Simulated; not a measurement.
**Simulated STM of W(110)-(2x1) missing row**

Wanted: filled- and empty-state images of W(110)-(2x1) missing row.

Program: an electronic-structure code. Level of theory: plane-wave DFT, PBE, built-in PAW, in the first sound run; inputs show where later runs differ. Results are calculated unless marked as measured.

### Step 1. Set-up

The cell holds 7 atoms: 7 W. Its edges and angles: a = 5.473 Å, b = 2.737 Å, c = 23.703 Å, α = 90.0°, β = 90.0°, γ = 70.5°. Vacuum lies along c.

Structure file:

```cif
data_structure
_symmetry_space_group_name_H-M 'P 1'
_symmetry_Int_Tables_number 1
_cell_length_a 5.4733
_cell_length_b 2.7366
_cell_length_c 23.7034
_cell_angle_alpha 90.000
_cell_angle_beta 90.000
_cell_angle_gamma 70.529
_cell_volume 334.73
loop_
_atom_site_label
_atom_site_type_symbol
_atom_site_fract_x
_atom_site_fract_y
_atom_site_fract_z
_atom_site_occupancy
W1 W 0.00000 0.00000 0.35860 1
W2 W 0.50000 0.00000 0.35860 1
W3 W 0.25000 0.50000 0.45287 1
W4 W 0.75000 0.50000 0.45287 1
W5 W 0.00000 0.00000 0.54713 1
W6 W 0.50000 0.00000 0.54713 1
W7 W 0.25000 0.50000 0.64140 1
```

### Step 2. Relaxing the slab

The structure is relaxed first, because levels and dipoles at a surface follow the positions of the outer atoms.

File input.yaml:

```yaml
crystal:
  lattice:
    - [5.4732805519, 0.0, 0.0]
    - [0.9122134253, 2.5801291957, 0.0]
    - [0.0, 0.0, 23.7033722856]
  atoms:
    - { symbol: W, position: [0.0, 0.0, 0.3585987638] }
    - { symbol: W, position: [0.5, 0.0, 0.3585987638] }
    - { symbol: W, position: [0.25, 0.5, 0.4528662546] }
    - { symbol: W, position: [0.75, 0.5, 0.4528662546] }
    - { symbol: W, position: [0.0, 0.0, 0.5471337454] }
    - { symbol: W, position: [0.5, 0.0, 0.5471337454] }
    - { symbol: W, position: [0.25, 0.5, 0.6414012362] }
kpoints:
  mp_grid: { grid: [6, 11, 1] }
hamiltonian:
  xc: pbe
scf:
  occupations: { method: fermi_dirac, width: 0.1 }
  convergence: { dr2_threshold: 1.0e-08 }
efield:
  axis: 3
  dipole_correction: true
  ramp_position: 0.97
  ramp_width: 0.06
relax:
  f_tol: 0.015
  max_steps: 90
  constraints: [{ sites: [0, 1, 2, 3] }]
output:
  write_potential: true
  write_density: true
  volumetric_format: npy
```

Run with:

```sh
$ dft run input.yaml --threads 4 --pin off --max-ram 6144MiB --backend cpu --events-out ev --progress --plain --runs-dir out
```

Numbers of over 12 decimals in the logs are rounded to 6 here.

What it wrote:

```text
Engine: dft, aarch64-unknown-linux-gnu
Pseudopotentials: kind: paw
Pseudopotential: W, paw, valence charge 14, recommended cutoff 420 eV (normal), W.paw
Functional definition: PBE
  parameter kappa = 0.804
  parameter beta = 0.066725
  exchange = pbe_x(kappa = kappa, mu = beta*pi^2/3)
  correlation = pbe_c(beta = beta)
Crystal: 7 atoms, lattice volume = 334.734 Å³
Basis set: ecut = 420 eV, 6591 PW (Γ), exchange–correlation on 80×40×320 points (8 copies of the dense FFT grid, shifted against one another)
Bands: 59, of which v1, the nominal top of the filled ones, is band 49 counted from 1 (48 counted from 0)
Symmetry: 2 space group operations
Space group: P2 (ITA 3), of the structure as read, at distance tolerance 6.9e-5 Å
k-points: 34 of 66
Non-local potential: W, projectors of the file, l = 0: 3, l = 1: 2, l = 2: 2, l = 3: 1
PAW form: soft (Blöchl's): semilocal exchange-correlation on the pseudo side does not see the compensation charge
PAW one-centre angular grid: W, 590 points (default); XC on 64 Gauss nodes
Initial density: superposition of atomic densities (neutral atoms: chi_scale 0, normalization atom), corrected by the library's trained network
Initial wavefunctions: pseudopotential atomic-orbital guess
Functional: x = pbe(κ = 0.804, μ = 0.219515), c = pbe(β = 0.066725)
SCF iter   1: F=—  HF=-72686.684025 eV  |F-HF|=—  |Δ(HF+E_count)|=         —  Δρ=9.34e-3  dr2=3.08e0  ethr=1.77e-3  p=0.068 e·Å  D=3.68e-2 V/Å  ΔV_dip=-0.87 eV  dr2_dipole=1.40e-3  V_vac-E_F(+/−)=4.26/5.14 eV  ⟨swp⟩=9.1  Hψ=9833  notcnv=0
efield: sawtooth ramp at fractional position 0.9700 (set: `efield.ramp_position`, or a place that a band, a saddle search or an elastic batch's reference lends), width 0.0600; the density the first Hamiltonian is built on has a dipole p = 0.068 e·Å; the dipole correction subtracts the counter field D = 3.68e-2 V/Å, which shifts the + side's vacuum level by -0.87 eV against the − side's; the planar-averaged density in the ramp window peaks in size at 1.9e-5 e/Å³
preconditioner: auto → LDOS  [metal: Δε(μ)=0.025 eV  Ē_g=4.326 eV  σ=0.100 eV  W_gap=0.06  n_scr=46 (ndim 8)  ℏωp=13.2 eV  f_vac=0.567  D(μ)=5.78/eV (n_scr^D=30)  β→1.0]
SCF iter   2: F=—  HF=-72686.563179 eV  |F-HF|=—  |Δ(HF+E_count)|=   1.21e-1  Δρ=4.01e-3  dr2=3.65e-1  ethr=1.77e-3  p=0.072 e·Å  D=3.92e-2 V/Å  ΔV_dip=-0.93 eV  dr2_dipole=1.39e-2  V_vac-E_F(+/−)=3.99/4.92 eV  ⟨swp⟩=3.0  Hψ=2675  notcnv=0
SCF iter   3: F=—  HF=-72686.548681 eV  |F-HF|=—  |Δ(HF+E_count)|=   1.45e-2  Δρ=5.22e-4  dr2=2.56e-3  ethr=3.73e-4  p=0.071 e·Å  D=3.84e-2 V/Å  ΔV_dip=-0.91 eV  dr2_dipole=2.62e-4  V_vac-E_F(+/−)=4.01/4.92 eV  ⟨swp⟩=2.0  Hψ=2283  notcnv=0
SCF iter   4: F=—  HF=-72686.549516 eV  |F-HF|=—  |Δ(HF+E_count)|=   8.34e-4  Δρ=2.61e-4  dr2=6.73e-4  ethr=2.61e-6  p=0.073 e·Å  D=3.94e-2 V/Å  ΔV_dip=-0.93 eV  dr2_dipole=1.07e-5  V_vac-E_F(+/−)=3.98/4.91 eV  ⟨swp⟩=3.1  Hψ=3610  notcnv=0
SCF iter   5: F=—  HF=-72686.549503 eV  |F-HF|=—  |Δ(HF+E_count)|=   1.32e-5  Δρ=6.99e-5  dr2=3.13e-5  ethr=6.87e-7  p=0.073 e·Å  D=3.97e-2 V/Å  ΔV_dip=-0.94 eV  dr2_dipole=8.96e-7  V_vac-E_F(+/−)=3.97/4.91 eV  ⟨swp⟩=2.0  Hψ=2732  notcnv=0
SCF iter   6: F=—  HF=-72686.549531 eV  |F-HF|=—  |Δ(HF+E_count)|=   2.82e-5  Δρ=3.97e-5  dr2=2.02e-5  ethr=3.20e-8  p=0.074 e·Å  D=4.00e-2 V/Å  ΔV_dip=-0.95 eV  dr2_dipole=2.66e-8  V_vac-E_F(+/−)=3.96/4.91 eV  ⟨swp⟩=3.7  Hψ=4565  notcnv=0
SCF iter   7: F=—  HF=-72686.549528 eV  |F-HF|=—  |Δ(HF+E_count)|=   3.18e-6  Δρ=1.27e-5  dr2=1.25e-6  ethr=2.07e-8  p=0.074 e·Å  D=4.00e-2 V/Å  ΔV_dip=-0.95 eV  dr2_dipole=7.35e-8  V_vac-E_F(+/−)=3.96/4.91 eV  ⟨swp⟩=2.0  Hψ=2720  notcnv=0
SCF iter   8: F=—  HF=-72686.549304 eV  |F-HF|=—  |Δ(HF+E_count)|=   2.24e-4  Δρ=5.99e-6  dr2=3.16e-7  ethr=1.28e-9  p=0.074 e·Å  D=4.01e-2 V/Å  ΔV_dip=-0.95 eV  dr2_dipole=1.18e-9  V_vac-E_F(+/−)=3.96/4.91 eV  ⟨swp⟩=3.0  Hψ=4049  notcnv=0
SCF iter   9: F=—  HF=-72686.549304 eV  |F-HF|=—  |Δ(HF+E_count)|=   2.69e-8  Δρ=1.92e-6  dr2=2.25e-8  ethr=3.23e-10  p=0.074 e·Å  D=4.01e-2 V/Å  ΔV_dip=-0.95 eV  dr2_dipole=6.34e-10  V_vac-E_F(+/−)=3.96/4.91 eV  ⟨swp⟩=2.7  Hψ=3566  notcnv=0
SCF iter  10: F=-72686.549304 eV  HF=-72686.549304 eV  |F-HF|=1.14e-9  |Δ(HF+E_count)|=   8.12e-9  Δρ=7.97e-7  dr2=7.32e-9  ethr=1.02e-11  p=0.074 e·Å  D=4.01e-2 V/Å  ΔV_dip=-0.95 eV  dr2_dipole=2.66e-10  V_vac-E_F(+/−)=3.96/4.91 eV  ⟨swp⟩=11.3  Hψ=15547  notcnv=0
SCF 1 converged in 10 iterations: F = -72686.549304 eV  dr2 = 7.32e-9
  greatest PAW one-centre occupation: 1.000 electrons in one spin orbital (limit 2), on the W atom at site 6 (counted from 0), in its partial waves of l = 0
relax step   1: F+E_penalty+E_count = -72686.54930393 eV  Δ(F+E_penalty+E_count) = +0.000e0 eV  max|allowed force component| = 2.872e0 eV/Å  Δτ_max = 0.0000 Å  (10 SCF iters, accepted)
Initial density: handed on by an earlier stage of this run
Initial wavefunctions: those handed on with the density
iter 1 solved again at ethr=1.28e-3 eV; its pass at ethr=3.10e-3 eV (dr2=1.26e0 eV) is discarded
SCF iter   1: F=—  HF=-72687.113363 eV  |F-HF|=—  |Δ(HF+E_count)|=         —  Δρ=1.12e-2  dr2=1.40e0  ethr=1.28e-3  p=0.074 e·Å  D=4.01e-2 V/Å  ΔV_dip=-0.95 eV  dr2_dipole=1.06e-1  V_vac-E_F(+/−)=3.98/4.93 eV  ⟨swp⟩=1.7  Hψ=7712  notcnv=0
efield: sawtooth ramp at fractional position 0.9700 (set: `efield.ramp_position`, or a place that a band, a saddle search or an elastic batch's reference lends), width 0.0600; the density the first Hamiltonian is built on has a dipole p = 0.074 e·Å; the dipole correction subtracts the counter field D = 4.01e-2 V/Å, which shifts the + side's vacuum level by -0.95 eV against the − side's; the planar-averaged density in the ramp window peaks in size at 9.7e-7 e/Å³
preconditioner: auto → LDOS  [metal: Δε(μ)=0.026 eV  Ē_g=4.412 eV  σ=0.100 eV  W_gap=0.06  n_scr=46 (ndim 8)  ℏωp=13.2 eV  f_vac=0.576  D(μ)=5.50/eV (n_scr^D=30)  β→1.0]
SCF iter   2: F=—  HF=-72687.088482 eV  |F-HF|=—  |Δ(HF+E_count)|=   2.49e-2  Δρ=7.52e-3  dr2=7.02e-1  ethr=1.28e-3  p=0.102 e·Å  D=5.52e-2 V/Å  ΔV_dip=-1.31 eV  dr2_dipole=3.05e-5  V_vac-E_F(+/−)=3.57/4.88 eV  ⟨swp⟩=3.9  Hψ=3925  notcnv=0
SCF iter   3: F=—  HF=-72686.967336 eV  |F-HF|=—  |Δ(HF+E_count)|=   1.21e-1  Δρ=1.78e-3  dr2=3.20e-2  ethr=7.16e-4  p=0.086 e·Å  D=4.67e-2 V/Å  ΔV_dip=-1.11 eV  dr2_dipole=1.16e-5  V_vac-E_F(+/−)=3.79/4.90 eV  ⟨swp⟩=3.0  Hψ=3566  notcnv=0
[...]
SCF iter   4: F=—  HF=-72686.982375 eV  |F-HF|=—  |Δ(HF+E_count)|=   2.89e-3  Δρ=2.45e-4  dr2=8.01e-4  ethr=2.34e-5  p=0.090 e·Å  D=4.85e-2 V/Å  ΔV_dip=-1.15 eV  dr2_dipole=3.72e-5  V_vac-E_F(+/−)=3.75/4.90 eV  ⟨swp⟩=2.7  Hψ=2996  notcnv=0
SCF iter   5: F=—  HF=-72686.982317 eV  |F-HF|=—  |Δ(HF+E_count)|=   5.74e-5  Δρ=6.98e-5  dr2=4.73e-5  ethr=8.17e-7  p=0.089 e·Å  D=4.82e-2 V/Å  ΔV_dip=-1.14 eV  dr2_dipole=1.15e-6  V_vac-E_F(+/−)=3.75/4.89 eV  ⟨swp⟩=2.6  Hψ=3012  notcnv=0
SCF iter   6: F=—  HF=-72686.982307 eV  |F-HF|=—  |Δ(HF+E_count)|=   1.06e-5  Δρ=2.57e-5  dr2=5.45e-6  ethr=4.83e-8  p=0.088 e·Å  D=4.78e-2 V/Å  ΔV_dip=-1.13 eV  dr2_dipole=6.48e-8  V_vac-E_F(+/−)=3.76/4.89 eV  ⟨swp⟩=3.0  Hψ=3586  notcnv=0
SCF iter   7: F=—  HF=-72686.982079 eV  |F-HF|=—  |Δ(HF+E_count)|=   2.28e-4  Δρ=9.96e-6  dr2=1.07e-6  ethr=5.56e-9  p=0.088 e·Å  D=4.76e-2 V/Å  ΔV_dip=-1.13 eV  dr2_dipole=1.08e-8  V_vac-E_F(+/−)=3.76/4.89 eV  ⟨swp⟩=2.7  Hψ=3460  notcnv=0
SCF iter   8: F=—  HF=-72686.982079 eV  |F-HF|=—  |Δ(HF+E_count)|=   1.91e-7  Δρ=4.28e-6  dr2=7.75e-8  ethr=1.09e-9  p=0.088 e·Å  D=4.75e-2 V/Å  ΔV_dip=-1.13 eV  dr2_dipole=2.10e-9  V_vac-E_F(+/−)=3.77/4.89 eV  ⟨swp⟩=2.3  Hψ=3185  notcnv=0
SCF iter   9: F=-72686.982079 eV  HF=-72686.982079 eV  |F-HF|=2.11e-8  |Δ(HF+E_count)|=   1.55e-7  Δρ=1.19e-6  dr2=7.93e-9  ethr=1.02e-11  p=0.088 e·Å  D=4.75e-2 V/Å  ΔV_dip=-1.13 eV  dr2_dipole=5.07e-10  V_vac-E_F(+/−)=3.77/4.89 eV  ⟨swp⟩=12.3  Hψ=16176  notcnv=0
SCF 3 converged in 9 iterations: F = -72686.982079 eV  dr2 = 7.93e-9
relax step   3: F+E_penalty+E_count = -72686.98207950 eV  Δ(F+E_penalty+E_count) = -2.120e-2 eV  max|allowed force component| = 1.542e-1 eV/Å  Δτ_max = 0.0738 Å  (9 SCF iters, accepted)
[...]
relax step   4: F+E_penalty+E_count = -72686.98783950 eV  Δ(F+E_penalty+E_count) = -5.760e-3 eV  max|allowed force component| = 1.773e-2 eV/Å  Δτ_max = 0.0319 Å  (9 SCF iters, accepted)
SCF iter   1: F=—  HF=-72686.988111 eV  |F-HF|=—  |Δ(HF+E_count)|=         —  Δρ=1.02e-4  dr2=1.43e-4  ethr=2.00e-6  p=0.088 e·Å  D=4.74e-2 V/Å  ΔV_dip=-1.12 eV  dr2_dipole=1.08e-5  V_vac-E_F(+/−)=3.77/4.89 eV  ⟨swp⟩=2.0  Hψ=2810  notcnv=0
efield: sawtooth ramp at fractional position 0.9700 (set: `efield.ramp_position`, or a place that a band, a saddle search or an elastic batch's reference lends), width 0.0600; the density the first Hamiltonian is built on has a dipole p = 0.088 e·Å; the dipole correction subtracts the counter field D = 4.74e-2 V/Å, which shifts the + side's vacuum level by -1.12 eV against the − side's; the planar-averaged density in the ramp window peaks in size at 9.5e-7 e/Å³
preconditioner: auto → LDOS  [metal: Δε(μ)=0.011 eV  Ē_g=4.402 eV  σ=0.100 eV  W_gap=0.03  n_scr=46 (ndim 8)  ℏωp=13.2 eV  f_vac=0.576  D(μ)=5.51/eV (n_scr^D=30)  β→1.0]
SCF iter   2: F=—  HF=-72686.988108 eV  |F-HF|=—  |Δ(HF+E_count)|=   3.00e-6  Δρ=4.58e-5  dr2=3.15e-5  ethr=1.46e-7  p=0.088 e·Å  D=4.75e-2 V/Å  ΔV_dip=-1.12 eV  dr2_dipole=3.25e-7  V_vac-E_F(+/−)=3.77/4.89 eV  ⟨swp⟩=2.0  Hψ=2848  notcnv=0
SCF iter   3: F=—  HF=-72686.988094 eV  |F-HF|=—  |Δ(HF+E_count)|=   1.47e-5  Δρ=1.59e-5  dr2=3.40e-6  ethr=3.21e-8  p=0.088 e·Å  D=4.74e-2 V/Å  ΔV_dip=-1.12 eV  dr2_dipole=1.09e-7  V_vac-E_F(+/−)=3.77/4.89 eV  ⟨swp⟩=2.1  Hψ=2888  notcnv=0
SCF iter   4: F=—  HF=-72686.987862 eV  |F-HF|=—  |Δ(HF+E_count)|=   2.32e-4  Δρ=3.46e-6  dr2=1.22e-7  ethr=3.47e-9  p=0.088 e·Å  D=4.74e-2 V/Å  ΔV_dip=-1.12 eV  dr2_dipole=9.43e-9  V_vac-E_F(+/−)=3.77/4.89 eV  ⟨swp⟩=3.0  Hψ=3338  notcnv=0
SCF iter   5: F=—  HF=-72686.987862 eV  |F-HF|=—  |Δ(HF+E_count)|=   3.07e-8  Δρ=1.15e-6  dr2=1.06e-8  ethr=1.24e-10  p=0.088 e·Å  D=4.74e-2 V/Å  ΔV_dip=-1.12 eV  dr2_dipole=1.77e-12  V_vac-E_F(+/−)=3.77/4.89 eV  ⟨swp⟩=2.6  Hψ=3372  notcnv=0
SCF iter   6: F=-72686.987862 eV  HF=-72686.987862 eV  |F-HF|=4.44e-9  |Δ(HF+E_count)|=   1.87e-8  Δρ=4.38e-7  dr2=9.89e-10  ethr=1.02e-11  p=0.088 e·Å  D=4.74e-2 V/Å  ΔV_dip=-1.12 eV  dr2_dipole=1.16e-13  V_vac-E_F(+/−)=3.77/4.89 eV  ⟨swp⟩=10.7  Hψ=14469  notcnv=0
SCF 5 converged in 6 iterations: F = -72686.987862 eV  dr2 = 9.89e-10
relax step   5: F+E_penalty+E_count = -72686.98786185 eV  Δ(F+E_penalty+E_count) = -2.235e-5 eV  max|allowed force component| = 1.801e-3 eV/Å  Δτ_max = 0.0013 Å  (6 SCF iters, accepted)
NSCF: frozen V_eff on 34 k-points
the band table was solved once a step of the walk had ended and its energy, with any forces and stress, was formed, with the checks that follow a solve (9203 applications of the Hamiltonian). They found nothing against the state; the energy, forces and stress were not computed again (output.eigenvalues in the input reference)
WARN: The input density's exchange-correlation potential varies sharply where the density is thin. Do not read a vacuum level from v_tot or v_xc, or from such a field of the output density. On a cell that repeats whose density bears no net charge and no dipole along the vacuum's axis use v_es (v_loc + v_h of the components); under efield.dipole_correction with no amplitude use v_es + v_field, which holds any external [...]
SCF converged after 6 iterations
Free energy (F): -72686.987862 eV
Harris-Foulkes:  -72686.987862 eV  (|F-HF|=4.44e-9)
Internal energy: -72686.803446 eV  (E = F + TS)
E sigma→0 (E₀):  -72686.895654 eV
Entropy (-TS):   -0.184416 eV (-26.345 meV/atom)
Fermi energy:    4.667094 eV
Dipole field:    D = 0.047408 V/Å  (p = 0.087698 e·Å, saw-weighted, corrected)
Work function:   Φ+ = 3.7663 eV   Φ− = 4.8901 eV
Levels:          The Fermi level and band energies are counted from a zero that moves with the ramp; work functions are not
--- Per-component energies (eV) ---
  E_band       = -2301.905046
  E_kinetic    = 3135.035869
  E_local      = -112321.852297  (includes V_loc(G=0)·N_el)
  E_nonlocal   = 11.099661
  E_hartree    = 54702.535027
  E_xc         = -1858.806570
  E_vxc        = -1658.626278  (∫ρ·V_xc dr)
  E_paw        = -59937.955505  (= ΣΔE_a)
  E_vpaw       = -874.941434  (= ΣTr[D̂ρ^β])
  E_aug_tail   = -0.000417  (compensation charges beyond the density's cutoff)
  E_efield     = 0.002079  (sawtooth field / dipole correction)
  E_vefield    = 2.305884  (∫n·V_field dr)
  E_ewald      = 43583.138706
  E_smearing   = -0.184416  (= −TS)
  E_closure    = 0.000000  (closes the sum)
  Σ components = -72686.987862   (vs F -72686.987862, Δ=0.00e0)
--- Forces (eV/Å), atoms counted from 1 ---
  atom   1  W      0.00392125     0.18656266     0.41298957
  atom   2  W     -0.00392125    -0.18656266     0.41298957
  atom   3  W      0.00000000     0.00000000    -0.16857245
  atom   4  W     -0.00000000    -0.00000000    -0.65752477
  atom   5  W     -0.00115597    -0.00180148     0.00031958
  atom   6  W      0.00115597     0.00180148     0.00031958
  atom   7  W      0.00000000     0.00000000    -0.00052931
  max |Σ_I F_I| component: 8.23e-6 eV/Å
--- Band table (eV; the first three rows and the last of 34) ---
  k-point 0: bands = [... 45 lower, 3.6781, 3.7251, 4.6536, 4.6574, 5.2537, 5.9737, 5.9883, 6.4143, ... 6 higher]
  k-point 1: bands = [... 45 lower, 3.4671, 3.6456, 4.2988, 4.6012, 4.7793, 5.2878, 5.7305, 5.9483, ... 6 higher]
  k-point 2: bands = [... 45 lower, 3.2836, 3.5910, 3.6588, 4.1226, 4.4465, 4.8034, 5.0841, 5.4049, ... 6 higher]
  k-point 33: bands = [... 45 lower, 3.7444, 3.8976, 4.0475, 4.3265, 4.9567, 5.0647, 5.4418, 5.6897, ... 6 higher]
--- Relaxed structure (5 steps of the walk, 5 accepted, 0 SCFs on fresh bases) ---
  F+E_penalty+E_count = -72686.98786185 eV   max|allowed force component| = 1.801e-3 eV/Å
  atoms:
    - { symbol: W, position: [0.0, 0.0, 0.358599] }
    - { symbol: W, position: [0.500000, 0.0, 0.358599] }
    - { symbol: W, position: [0.25, 0.500000, 0.452866] }
    - { symbol: W, position: [0.75, 0.500000, 0.452866] }
    - { symbol: W, position: [-0.00317782, -0.00181074, 0.549211] }
    - { symbol: W, position: [0.503178, 0.00181074, 0.549211] }
    - { symbol: W, position: [0.25, 0.500000, 0.632341] }
```

Elapsed: 86 s, on 4 threads of Arm Neoverse V1, shared host; peak memory 0.95 GiB.

Step by step:

```csv
step,energy less that of the first step (eV),largest force component (eV/Å)
1,0.0000,2.8719
2,-0.4116,0.5372
3,-0.4328,0.1542
4,-0.4385,0.0177
5,-0.4386,0.0018
```

The run keeps the 2 symmetry operations that it works with, so distortions that break them were not tested.

The atoms that moved most (Å):

```csv
atom,dx,dy,dz,length
W7,0.000,0.000,-0.215,0.215
W5,-0.019,-0.005,0.049,0.053
W6,0.019,0.005,0.049,0.053
```

The relaxed structure:

```cif
data_structure
_symmetry_space_group_name_H-M 'P 1'
_symmetry_Int_Tables_number 1
_cell_length_a 5.4733
_cell_length_b 2.7366
_cell_length_c 23.7034
_cell_angle_alpha 90.000
_cell_angle_beta 90.000
_cell_angle_gamma 70.529
_cell_volume 334.73
loop_
_atom_site_label
_atom_site_type_symbol
_atom_site_fract_x
_atom_site_fract_y
_atom_site_fract_z
_atom_site_occupancy
W1 W 0.00000 0.00000 0.35860 1
W2 W 0.50000 0.00000 0.35860 1
W3 W 0.25000 0.50000 0.45287 1
W4 W 0.75000 0.50000 0.45287 1
W5 W 0.99682 0.99819 0.54921 1
W6 W 0.50318 0.00181 0.54921 1
W7 W 0.25000 0.50000 0.63234 1
```

This step gave:

```
energy at zero smearing        : -72686.8957 eV
work function, upper face      : 3.766 eV
work function, lower face      : 4.890 eV
dipole along the normal        : 0.08770 e·Å
step between the vacuum levels : -1.124 eV
```

The relaxation took 5 steps and lowered the energy by 0.44 eV; the largest force on the free atoms ends at 0.0018 eV/Å.

The work function of the upper face is 3.77 eV.

[end of part 1 of 3]

[Logs are printed without paths, hosts, clocks, repeated set-up lines and the standing remarks that a program may print on its own settings, such as how far it seeks lower states.]

[Hosts, paths, dates, database ids (printed as entryN), source tags and the programs' standing remarks are cut or masked in the printed files.]
